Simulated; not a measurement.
# Li2O (111) on Hf(0001): work function and capacitance, part 4 of 5

How does Li2O (111) on Hf(0001) act as a gate dielectric or work-function layer?

Plane-wave DFT, PBEsol, built-in PAW.

So far, work function, upper face (eV): step 2 (the bare metal) 4.32; step 3 (7 atoms, units 1) 3.50; step 8 (10 atoms, units 2) 3.42.

## 9. Atoms held, 10 atoms, units 2, field 0.1 V/Å

File input.yaml:

```yaml
crystal:
  lattice:
    - [3.2668333279, -2.9e-09, 0.0]
    - [-1.6334166614, 2.8291606533, 0.0]
    - [0.0, 0.0, 32.6516002671]
  atoms:
    - { symbol: Hf, position: [0.3333333333, 0.6666666667, 0.2756373325] }
    - { symbol: Hf, position: [0.0, 0.0, 0.3518874279] }
    - { symbol: Hf, position: [0.3333333333, 0.6666666667, 0.4297693305] }
    - { symbol: Hf, position: [0.0, 0.0, 0.5001407597] }
    - { symbol: Li, position: [0.0, 0.0, 0.6093500485] }
    - { symbol: O, position: [0.6666666667, 0.3333333333, 0.6294507479] }
    - { symbol: Li, position: [0.3333333333, 0.6666666667, 0.6492863327] }
    - { symbol: Li, position: [0.6666666667, 0.3333333333, 0.6900341586] }
    - { symbol: O, position: [0.3333333333, 0.6666666667, 0.7104017662] }
    - { symbol: Li, position: [0.0, 0.0, 0.7290656686] }
kpoints:
  mp_grid: { grid: [12, 12, 1] }
hamiltonian:
  xc: pbesol
scf:
  occupations: { method: fermi_dirac, width: 0.1 }
  convergence: { dr2_threshold: 1.0e-10 }
efield:
  axis: 3
  dipole_correction: true
  ramp_position: 0.97
  ramp_width: 0.06
  amplitude: 0.1
output:
  write_potential: true
  write_density: true
  volumetric_format: npy
```

The run is started by

```bash
$ dft run input.yaml --threads 4 --pin off --max-ram 12288MiB --backend cpu --events-out ev --progress --plain --runs-dir out
```

Numbers of over 12 decimals in the logs are rounded to 6 here.

Output:

```text
[...]
Crystal: 10 atoms, lattice volume = 301.779 Å³
Basis set: ecut = 420 eV, 6049 PW (Γ)
Bands: 77, of which v1, the nominal top of the filled ones, is band 64 counted from 1 (63 counted from 0)
Symmetry: 6 space group operations
[...]
k-points: 19 of 144 (time reversal used)
[...]
k-point 0: bands = [... 60 lower, 4.1999, 4.3785, 4.9957, 5.1856, 5.1856, 5.2786, 5.2786, 5.3187, ... 9 higher]
  k-point 1: bands = [... 60 lower, 4.1056, 4.3088, 4.7343, 4.9484, 5.0923, 5.2657, 5.3177, 5.4222, ... 9 higher]
  k-point 2: bands = [... 60 lower, 3.7722, 4.0150, 4.1954, 4.5740, 4.7110, 5.1056, 5.4114, 5.5947, ... 9 higher]
  k-point 18: bands = [... 60 lower, 3.1368, 3.1436, 3.2446, 4.2844, 4.3162, 4.4842, 4.5359, 4.7694, ... 9 higher]
[key lines of the parts left out:]
SCF converged after 22 iterations
Free energy (F): -64328.948698 eV
Fermi energy:    4.324645 eV
Dipole field:    D = 0.082080 V/Å  (p = 0.136888 e·Å, saw-weighted, corrected)
```

Elapsed: 35 s, on 4 threads of Arm Neoverse V1, shared host; peak memory 1.1 GiB; 2.3 min of CPU time.

The dipole is 0.137 e·Å.

## 10. Atoms held, 10 atoms, units 2, field -0.1 V/Å

Edit input.yaml of step 9 so:

```diff
@@ -28,3 +28,3 @@
   ramp_width: 0.06
-  amplitude: 0.1
+  amplitude: -0.1
 output:
```

Output:

```text
[...]
Crystal: 10 atoms, lattice volume = 301.779 Å³
Basis set: ecut = 420 eV, 6049 PW (Γ)
Bands: 77, of which v1, the nominal top of the filled ones, is band 64 counted from 1 (63 counted from 0)
Symmetry: 6 space group operations
[...]
k-points: 19 of 144 (time reversal used)
[...]
k-point 0: bands = [... 60 lower, 4.3255, 4.5253, 5.1260, 5.3169, 5.3169, 5.4093, 5.4093, 5.4489, ... 9 higher]
  k-point 1: bands = [... 60 lower, 4.2272, 4.4559, 4.8657, 5.0764, 5.2227, 5.3974, 5.4490, 5.5529, ... 9 higher]
  k-point 2: bands = [... 60 lower, 3.8941, 4.1477, 4.3288, 4.7026, 4.8395, 5.2432, 5.5416, 5.7262, ... 9 higher]
  k-point 18: bands = [... 60 lower, 3.1010, 3.2744, 3.3744, 4.4130, 4.4479, 4.6125, 4.6663, 4.8974, ... 9 higher]
[key lines of the parts left out:]
SCF converged after 28 iterations
Free energy (F): -64328.938792 eV
Fermi energy:    4.455065 eV
Dipole field:    D = -0.022542 V/Å  (p = -0.037594 e·Å, saw-weighted, corrected)
```

The job ended after 43 s (4 threads; peak memory 1.1 GiB).

The dipole is -0.0376 e·Å.

## 11. Relaxing in the field, 10 atoms, units 2, field 0.1 V/Å

The same pair of relaxations in the field for this thickness.

Edit input.yaml of step 10 so:

```diff
@@ -28,3 +28,7 @@
   ramp_width: 0.06
-  amplitude: -0.1
+  amplitude: 0.1
+relax:
+  f_tol: 0.001
+  max_steps: 60
+  constraints: [{ sites: [0, 1] }]
 output:
```

Output:

```text
[...]
Crystal: 10 atoms, lattice volume = 301.779 Å³
Basis set: ecut = 420 eV, 6049 PW (Γ), exchange–correlation on 48×48×450 points (8 copies of the dense FFT grid, shifted against one another)
Bands: 77, of which v1, the nominal top of the filled ones, is band 64 counted from 1 (63 counted from 0)
Symmetry: 6 space group operations
[...]
- { symbol: Hf, position: [0.333333, 0.666667, 0.429770] }
[...]
- { symbol: Li, position: [-1.4802973661453345e-17, -3.330669073907782e-17, 0.609161] }
    - { symbol: O, position: [0.666667, 0.333333, 0.629142] }
    - { symbol: Li, position: [0.333333, 0.666667, 0.649091] }
    - { symbol: Li, position: [0.666667, 0.333333, 0.689860] }
    - { symbol: O, position: [0.333333, 0.666667, 0.710114] }
[...]
[key lines of the parts left out:]
SCF converged after 8 iterations
Free energy (F): -64328.948864 eV
Fermi energy:    4.349910 eV
Dipole field:    D = 0.084583 V/Å  (p = 0.141061 e·Å, saw-weighted, corrected)
```

The job ended after 78 s (4 threads; peak memory 0.98 GiB; 5.1 min of CPU time).

Relaxation path:

| step | energy less that of the first step (eV) | largest force component (eV/Å) |
| --- | --- | --- |
| 1 | 0.0000 | 0.0479 |
| 2 | -0.0002 | 0.0190 |
| 3 | -0.0002 | 0.0036 |
| 4 | -0.0002 | 0.0013 |
| 5 | -0.0002 | 0.0005 |

Forces are held to the 6 operations that the run works with; a distortion that breaks them can't arise in this run.

The atoms that moved most (Å):

| atom | dx | dy | dz | length |
| --- | --- | --- | --- | --- |
| O6 | 0.000 | 0.000 | -0.010 | 0.010 |
| O9 | 0.000 | 0.000 | -0.009 | 0.009 |
| Li7 | 0.000 | 0.000 | -0.006 | 0.006 |
| Li5 | 0.000 | 0.000 | -0.006 | 0.006 |
| Li8 | 0.000 | 0.000 | -0.006 | 0.006 |

Final coordinates:

```xyz
10
Lattice="3.2668 0.0000 0.0000 -1.6334 2.8292 0.0000 0.0000 0.0000 32.6516" Properties=species:S:1:pos:R:3
Hf    0.0000    1.8861    9.0000
Hf    0.0000    0.0000   11.4897
Hf    0.0000    1.8861   14.0327
Hf    0.0000    0.0000   16.3310
Li    0.0000    0.0000   19.8901
O     1.6334    0.9431   20.5425
Li    0.0000    1.8861   21.1939
Li    1.6334    0.9431   22.5250
O     0.0000    1.8861   23.1864
Li    0.0000    0.0000   23.8031
```

The relaxation took 5 steps and lowered the energy by 2.2e-4 eV; the largest force on the free atoms ends at 4.7e-4 eV/Å.

The dipole is 0.141 e·Å.

## 12. Relaxing in the field, 10 atoms, units 2, field -0.1 V/Å

The opposite sign, again from the field-free geometry; the difference of the two cancels what relaxes without a field.

Edit input.yaml of step 11 so:

```diff
@@ -28,3 +28,3 @@
   ramp_width: 0.06
-  amplitude: 0.1
+  amplitude: -0.1
 relax:
```

Output:

```text
[...]
Crystal: 10 atoms, lattice volume = 301.779 Å³
Basis set: ecut = 420 eV, 6049 PW (Γ), exchange–correlation on 48×48×450 points (8 copies of the dense FFT grid, shifted against one another)
Bands: 77, of which v1, the nominal top of the filled ones, is band 64 counted from 1 (63 counted from 0)
Symmetry: 6 space group operations
[...]
atoms:
    - { symbol: Hf, position: [0.333333, 0.666667, 0.2756373325] }
[...]
- { symbol: Hf, position: [0.333333, 0.666667, 0.429761] }
[...]
- { symbol: O, position: [0.666667, 0.333333, 0.630083] }
    - { symbol: Li, position: [0.333333, 0.666667, 0.649827] }
    - { symbol: Li, position: [0.666667, 0.333333, 0.690582] }
    - { symbol: O, position: [0.333333, 0.666667, 0.711084] }
[...]
[key lines of the parts left out:]
SCF converged after 8 iterations
Free energy (F): -64328.938953 eV
Fermi energy:    4.426824 eV
Dipole field:    D = -0.025184 V/Å  (p = -0.042001 e·Å, saw-weighted, corrected)
```

It took 96 s on 4 threads; peak memory 0.99 GiB; 6.3 min of CPU time.

Step by step:

| step | energy less that of the first step (eV) | largest force component (eV/Å) |
| --- | --- | --- |
| 1 | 0.0000 | 0.0487 |
| 2 | -0.0002 | 0.0202 |
| 3 | -0.0002 | 0.0037 |
| 4 | -0.0002 | 0.0020 |
| 5 | -0.0002 | 0.0008 |
| 6 | -0.0002 | 0.0002 |

The run keeps the 6 symmetry operations that it works with, so distortions that break them were not tested.

The atoms that moved most (Å):

| atom | dx | dy | dz | length |
| --- | --- | --- | --- | --- |
| O9 | 0.000 | 0.000 | 0.022 | 0.022 |
| O6 | 0.000 | 0.000 | 0.021 | 0.021 |
| Li8 | 0.000 | 0.000 | 0.018 | 0.018 |
| Li7 | 0.000 | 0.000 | 0.018 | 0.018 |
| Li10 | 0.000 | 0.000 | 0.016 | 0.016 |
| Li5 | 0.000 | 0.000 | 0.016 | 0.016 |

Final coordinates:

```cif
data_structure
_symmetry_space_group_name_H-M 'P 1'
_symmetry_Int_Tables_number 1
_cell_length_a 3.2668
_cell_length_b 3.2668
_cell_length_c 32.6516
_cell_angle_alpha 90.000
_cell_angle_beta 90.000
_cell_angle_gamma 120.000
_cell_volume 301.78
loop_
_atom_site_label
_atom_site_type_symbol
_atom_site_fract_x
_atom_site_fract_y
_atom_site_fract_z
_atom_site_occupancy
Hf1 Hf 0.33333 0.66667 0.27564 1
Hf2 Hf 0.00000 0.00000 0.35189 1
Hf3 Hf 0.33333 0.66667 0.42976 1
Hf4 Hf 0.00000 0.00000 0.50016 1
Li5 Li 0.00000 0.00000 0.60984 1
O6 O 0.66667 0.33333 0.63008 1
Li7 Li 0.33333 0.66667 0.64983 1
Li8 Li 0.66667 0.33333 0.69058 1
O9 O 0.33333 0.66667 0.71108 1
Li10 Li 0.00000 0.00000 0.72957 1
```

The relaxation took 6 steps and lowered the energy by 2.2e-4 eV; the largest force on the free atoms ends at 2.3e-4 eV/Å.

The dipole is -0.0420 e·Å.

## 13. Film on the metal, relaxed, 13 atoms, units 3

System of this step: 3 units of Li2O (111) on Hf(0001). The cell holds 13 atoms: 4 Hf, 6 Li and 3 O. Cell: a = 3.267 Å, b = 3.267 Å, c = 35.319 Å, α = 90.0°, β = 90.0°, γ = 120.0°. Regions: metal, 4 atoms (4 Hf); film, 9 atoms (6 Li and 3 O). Vacuum lies along c.

The next thickness, treated alike, to see whether the work function has settled and what the added layers screen.

File input.yaml:

```yaml
crystal:
  lattice:
    - [3.26683333, 0.0, 0.0]
    - [-1.63341666, 2.82916065, 0.0]
    - [0.0, 0.0, 35.3189585107]
  atoms:
    - { symbol: Hf, position: [0.33333333, 0.66666667, 0.254820651] }
    - { symbol: Hf, position: [0.0, 0.0, 0.3253121869] }
    - { symbol: Hf, position: [0.33333333, 0.66666667, 0.3958037229] }
    - { symbol: Hf, position: [0.0, 0.0, 0.4662952589] }
    - { symbol: Li, position: [0.0, 0.0, 0.556374359] }
    - { symbol: O, position: [0.66666666, 0.33333334, 0.575254858] }
    - { symbol: Li, position: [0.33333333, 0.66666667, 0.594135357] }
    - { symbol: Li, position: [0.66666666, 0.33333334, 0.631896355] }
    - { symbol: O, position: [0.33333333, 0.66666667, 0.650776854] }
    - { symbol: Li, position: [0.0, 0.0, 0.669657353] }
    - { symbol: Li, position: [0.33333333, 0.66666667, 0.707418351] }
    - { symbol: O, position: [0.0, 0.0, 0.72629885] }
    - { symbol: Li, position: [0.66666666, 0.33333334, 0.745179349] }
kpoints:
  mp_grid: { grid: [12, 12, 1] }
hamiltonian:
  xc: pbesol
scf:
  occupations: { method: fermi_dirac, width: 0.1 }
  convergence: { dr2_threshold: 1.0e-09 }
efield:
  axis: 3
  dipole_correction: true
  ramp_position: 0.97
  ramp_width: 0.06
relax:
  f_tol: 0.005
  max_steps: 90
  constraints: [{ sites: [0, 1] }]
output:
  write_potential: true
  write_density: true
  volumetric_format: npy
```

Output:

```text
[...]
Crystal: 13 atoms, lattice volume = 326.432 Å³
Basis set: ecut = 420 eV, 6491 PW (Γ), exchange–correlation on 48×48×480 points (8 copies of the dense FFT grid, shifted against one another)
Bands: 84, of which v1, the nominal top of the filled ones, is band 70 counted from 1 (69 counted from 0)
Symmetry: 6 space group operations
[...]
- { symbol: Li, position: [0.666667, 0.333333, 0.638035] }
    - { symbol: O, position: [0.333333, 0.666667, 0.656592] }
    - { symbol: Li, position: [-4.9025131482268205e-17, 3.986723075854699e-17, 0.675136] }
    - { symbol: Li, position: [0.333333, 0.666667, 0.712478] }
    - { symbol: O, position: [-4.941083766928072e-17, 3.967437766504072e-17, 0.731361] }
    - { symbol: Li, position: [0.666667, 0.333333, 0.748671] }
[key lines of the parts left out:]
SCF converged after 10 iterations
Free energy (F): -65298.817961 eV
Fermi energy:    4.322135 eV
Dipole field:    D = 0.027920 V/Å  (p = 0.050367 e·Å, saw-weighted, corrected)
Work function:   Φ+ = 3.4075 eV   Φ− = 4.3935 eV
```

It took 2.2 min on 4 threads; peak memory 1.1 GiB.

The steps of the relaxation:

| step | energy less that of the first step (eV) | largest force component (eV/Å) |
| --- | --- | --- |
| 1 | 0.0000 | 1.0379 |
| 2 | -0.0836 | 0.8989 |
| 3 | -0.1291 | 0.1153 |
| 4 | -0.1320 | 0.0320 |
| 5 | -0.1329 | 0.0100 |
| 6 | -0.1332 | 0.0125 |
| 7 | -0.1336 | 0.0061 |
| 8 | -0.1337 | 0.0025 |

The run keeps the 6 symmetry operations that it works with, so distortions that break them were not tested.

The atoms that moved most (Å):

| atom | dx | dy | dz | length |
| --- | --- | --- | --- | --- |
| Li5 | 0.000 | 0.000 | 0.250 | 0.250 |
| O6 | 0.000 | 0.000 | 0.240 | 0.240 |
| Li7 | 0.000 | 0.000 | 0.221 | 0.221 |
| Li8 | 0.000 | 0.000 | 0.217 | 0.217 |
| O9 | 0.000 | 0.000 | 0.205 | 0.205 |
| Li10 | 0.000 | 0.000 | 0.194 | 0.194 |
| O12 | 0.000 | 0.000 | 0.179 | 0.179 |
| Li11 | 0.000 | 0.000 | 0.179 | 0.179 |

Running mean over 2.49 and then 2.667 Å of the planar mean; the ramp of the sawtooth is left out. Table of electron's electrostatic potential energy less the Fermi level by z:

| z (Å) | electron's electrostatic potential energy less the Fermi level (eV) |
| --- | --- |
| 4 | 4.38 |
| 5 | 4.31 |
| 6 | 3.71 |
| 7 | 1.12 |
| 8 | -2.91 |
| 9 | -6.07 |
| 10 | -6.97 |
| 11 | -6.90 |
| 12 | -6.82 |
| 13 | -6.84 |
| 14 | -7.22 |
| 15 | -7.59 |
| 16 | -7.12 |
| 17 | -4.37 |
| 18 | -1.01 |
| 19 | 0.339 |
| 20 | -0.807 |
| 21 | -1.92 |
| 22 | -2.15 |
| 23 | -2.17 |
| 24 | -2.20 |
| 25 | -2.14 |
| 26 | -1.46 |
| 27 | 0.320 |
| 28 | 2.25 |
| 29 | 3.24 |
| 30 | 3.39 |
| 31 | 3.41 |

The relaxation took 8 steps and lowered the energy by 0.13 eV; the largest force on the free atoms ends at 0.0025 eV/Å.

By hand: a sheet of dipoles makes a step −p/(ε₀A) in the electron's potential. With e/ε₀ = 180.95 V·Å, p = 0.05037 e·Å and A = 9.24 Å², that is −180.95 × (0.05037) / 9.24 = -0.986 eV, and the two vacuum levels of the run differ by -0.986 eV.

The work function is now 3.41 eV, -0.91 eV from the bare metal.

## 14. Single point, 13 atoms, units 3, field 0.1 V/Å

File input.yaml:

```yaml
crystal:
  lattice:
    - [3.2668333279, -2.9e-09, 0.0]
    - [-1.6334166614, 2.8291606533, 0.0]
    - [0.0, 0.0, 35.3189585107]
  atoms:
    - { symbol: Hf, position: [0.3333333333, 0.6666666667, 0.254820651] }
    - { symbol: Hf, position: [0.0, 0.0, 0.3253121869] }
    - { symbol: Hf, position: [0.3333333333, 0.6666666667, 0.3973050515] }
    - { symbol: Hf, position: [0.0, 0.0, 0.4623719365] }
    - { symbol: Li, position: [0.0, 0.0, 0.5634407442] }
    - { symbol: O, position: [0.6666666667, 0.3333333333, 0.5820581891] }
    - { symbol: Li, position: [0.3333333333, 0.6666666667, 0.6003856313] }
    - { symbol: Li, position: [0.6666666667, 0.3333333333, 0.6380353646] }
    - { symbol: O, position: [0.3333333333, 0.6666666667, 0.6565915622] }
    - { symbol: Li, position: [0.0, 0.0, 0.6751364529] }
    - { symbol: Li, position: [0.3333333333, 0.6666666667, 0.7124783309] }
    - { symbol: O, position: [0.0, 0.0, 0.7313605163] }
    - { symbol: Li, position: [0.6666666667, 0.3333333333, 0.748670857] }
kpoints:
  mp_grid: { grid: [12, 12, 1] }
hamiltonian:
  xc: pbesol
scf:
  occupations: { method: fermi_dirac, width: 0.1 }
  convergence: { dr2_threshold: 1.0e-10 }
efield:
  axis: 3
  dipole_correction: true
  ramp_position: 0.97
  ramp_width: 0.06
  amplitude: 0.1
output:
  write_potential: true
  write_density: true
  volumetric_format: npy
```

Output:

```text
[...]
Crystal: 13 atoms, lattice volume = 326.432 Å³
Basis set: ecut = 420 eV, 6491 PW (Γ)
Bands: 84, of which v1, the nominal top of the filled ones, is band 70 counted from 1 (69 counted from 0)
Symmetry: 6 space group operations
[...]
k-points: 19 of 144 (time reversal used)
[...]
k-point 0: bands = [... 66 lower, 4.1192, 4.2965, 4.9097, 5.0984, 5.0984, 5.1911, 5.1911, 5.2312, ... 10 higher]
  k-point 1: bands = [... 66 lower, 4.0233, 4.2236, 4.6479, 4.8613, 5.0048, 5.1779, 5.2306, 5.3347, ... 10 higher]
  k-point 2: bands = [... 66 lower, 3.6889, 3.9281, 4.1081, 4.4862, 4.6229, 5.0177, 5.3237, 5.5076, ... 10 higher]
  k-point 18: bands = [... 66 lower, 3.0557, 3.0972, 3.1570, 4.1968, 4.2288, 4.3966, 4.4482, 4.6818, ... 10 higher]
[key lines of the parts left out:]
SCF converged after 21 iterations
Free energy (F): -65298.827888 eV
Fermi energy:    4.237042 eV
Dipole field:    D = 0.082089 V/Å  (p = 0.148086 e·Å, saw-weighted, corrected)
```

The job ended after 42 s (4 threads; peak memory 1.2 GiB; 2.8 min of CPU time).

The dipole is 0.148 e·Å.

## 15. Single point, 13 atoms, units 3, field -0.1 V/Å

Edit input.yaml of step 14 so:

```diff
@@ -31,3 +31,3 @@
   ramp_width: 0.06
-  amplitude: 0.1
+  amplitude: -0.1
 output:
```

Output:

```text
[...]
Crystal: 13 atoms, lattice volume = 326.432 Å³
Basis set: ecut = 420 eV, 6491 PW (Γ)
Bands: 84, of which v1, the nominal top of the filled ones, is band 70 counted from 1 (69 counted from 0)
Symmetry: 6 space group operations
[...]
k-points: 19 of 144 (time reversal used)
[...]
k-point 0: bands = [... 66 lower, 4.2930, 4.4889, 5.0874, 5.2764, 5.2764, 5.3686, 5.3686, 5.4083, ... 10 higher]
  k-point 1: bands = [... 66 lower, 4.1916, 4.4172, 4.8264, 5.0362, 5.1821, 5.3565, 5.4085, 5.5122, ... 10 higher]
  k-point 2: bands = [... 66 lower, 3.8552, 4.1073, 4.2883, 4.6618, 4.7986, 5.2020, 5.5007, 5.6858, ... 10 higher]
  k-point 18: bands = [... 66 lower, 3.0668, 3.2337, 3.3336, 4.3722, 4.4071, 4.5716, 4.6253, 4.8566, ... 10 higher]
[key lines of the parts left out:]
SCF converged after 21 iterations
Free energy (F): -65298.817778 eV
Fermi energy:    4.414209 eV
Dipole field:    D = -0.025604 V/Å  (p = -0.046190 e·Å, saw-weighted, corrected)
```

Wall time 44 s (4 threads); peak memory 1.2 GiB.

The dipole is -0.0462 e·Å.

## 16. Field on, atoms free, 13 atoms, units 3, field 0.1 V/Å

The same pair of relaxations in the field for this thickness.

Edit input.yaml of step 15 so:

```diff
@@ -31,3 +31,7 @@
   ramp_width: 0.06
-  amplitude: -0.1
+  amplitude: 0.1
+relax:
+  f_tol: 0.001
+  max_steps: 60
+  constraints: [{ sites: [0, 1] }]
 output:
```

Output:

```text
[...]
Crystal: 13 atoms, lattice volume = 326.432 Å³
Basis set: ecut = 420 eV, 6491 PW (Γ), exchange–correlation on 48×48×480 points (8 copies of the dense FFT grid, shifted against one another)
Bands: 84, of which v1, the nominal top of the filled ones, is band 70 counted from 1 (69 counted from 0)
Symmetry: 6 space group operations
[...]
- { symbol: Li, position: [0.333333, 0.666667, 0.600107] }
    - { symbol: Li, position: [0.666667, 0.333333, 0.637810] }
    - { symbol: O, position: [0.333333, 0.666667, 0.656245] }
    - { symbol: Li, position: [-3.435982356126015e-17, -2.305249520571448e-17, 0.674921] }
    - { symbol: Li, position: [0.333333, 0.666667, 0.712256] }
    - { symbol: O, position: [-3.446374730158309e-17, -2.3026514270593483e-17, 0.731033] }
    - { symbol: Li, position: [0.666667, 0.333333, 0.748544] }
[key lines of the parts left out:]
SCF converged after 9 iterations
Free energy (F): -65298.828181 eV
Fermi energy:    4.272951 eV
Dipole field:    D = 0.085299 V/Å  (p = 0.153877 e·Å, saw-weighted, corrected)
```

Elapsed: 2 min, on 4 threads; peak memory 1.1 GiB; 8 min of CPU time.

The relaxation took 7 steps and lowered the energy by 3.1e-4 eV; the largest force on the free atoms ends at 4.7e-4 eV/Å.

The dipole is 0.154 e·Å.

(Continued in part 5 of 5.)

[Logs are printed without paths, hosts, clocks, repeated set-up lines and the standing remarks that a program may print on its own settings, such as how far it seeks lower states.]

[Hosts, paths, dates, database ids (printed as entryN), source tags and the programs' standing remarks are cut or masked in the printed files.]

[Maps of the electrostatic potential energy from the program leave out the sawtooth potential of an applied field or a dipole correction, so their vacuum need not be flat; planar profiles and work functions include it.]
